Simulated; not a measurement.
# Calculated records

3-layer 1T-BiSI (AA) in a perpendicular field. The cell holds 9 atoms: 3 I, 3 Bi and 3 S. Its edges and angles: a = 4.132 Å, b = 4.132 Å, c = 34.555 Å, α = 90.0°, β = 90.0°, γ = 120.0°. Regions: layer 1: 1T-BiSI, 3 atoms (1 I, 1 Bi and 1 S); layer 2: 1T-BiSI, 3 atoms (1 I, 1 Bi and 1 S); layer 3: 1T-BiSI, 3 atoms (1 I, 1 Bi and 1 S). Vacuum lies along c. The calculation used plane-wave DFT, PBE-D3(BJ), built-in PAW (and 4 further levels or steps), with cutoff 420 eV, 12×12×1 k-mesh, smearing width 0.02585 eV, 3 layers, stack 3-layer 1T-BiSI (AA), PAW set soft 2 in one of its runs. The gap without field is 1.35 eV and the ionisation energy, upper face is 6.51 eV. The electron affinity, upper face is 5.16 eV. The step between the vacuum levels is 1.08 eV, the equivalent conductor thickness, atoms held is 16.6 Å and the equivalent conductor thickness, atoms relaxed is 16.9 Å. The largest split over 2k that stays linear in k at 0 V/Å is 2.04 eV Å. The largest split over 2k that stays linear in k at 0.2 V/Å is 2.02 eV Å. It took 13 runs, 32 min in all on 4 threads of Arm Neoverse V1, shared host (the runs of this entry). The induced dipole equals that of a perfect conductor 16.57 Å thick, while the outer atoms lie 16.56 Å apart; an out-of-plane ε follows only once a thickness t is chosen, by 1 − 1/ε = 16.57 Å / t. The two faces differ: the vacuum level above lies 1.08 eV higher than the one below. The program's warnings: xc potential rough in thin density. Semilocal functionals give gaps that are too small, and excitons are not included. The field series itself is without spin-orbit coupling.

```xyz
9
Lattice="4.1317 0.0000 0.0000 -2.0658 3.5781 0.0000 0.0000 0.0000 34.5554" Properties=species:S:1:pos:R:3
I     2.0658    1.1927    9.0000
Bi    0.0000    0.0000   11.1871
S     0.0000    2.3854   12.5424
I     2.0658    1.1927   15.5102
Bi    0.0000    0.0000   17.6924
S     0.0000    2.3854   19.0461
I     2.0658    1.1927   22.0138
Bi    0.0000    0.0000   24.1986
S     0.0000    2.3854   25.5554
```

[Logs are printed without paths, hosts, clocks, repeated set-up lines and the standing remarks that a program may print on its own settings, such as how far it seeks lower states.]

[Hosts, paths, dates, database ids (printed as entryN), source tags and the programs' standing remarks are cut or masked in the printed files.]

[Maps of the electrostatic potential energy from the program leave out the sawtooth potential of an applied field or a dipole correction, so their vacuum need not be flat; planar profiles and work functions include it.]
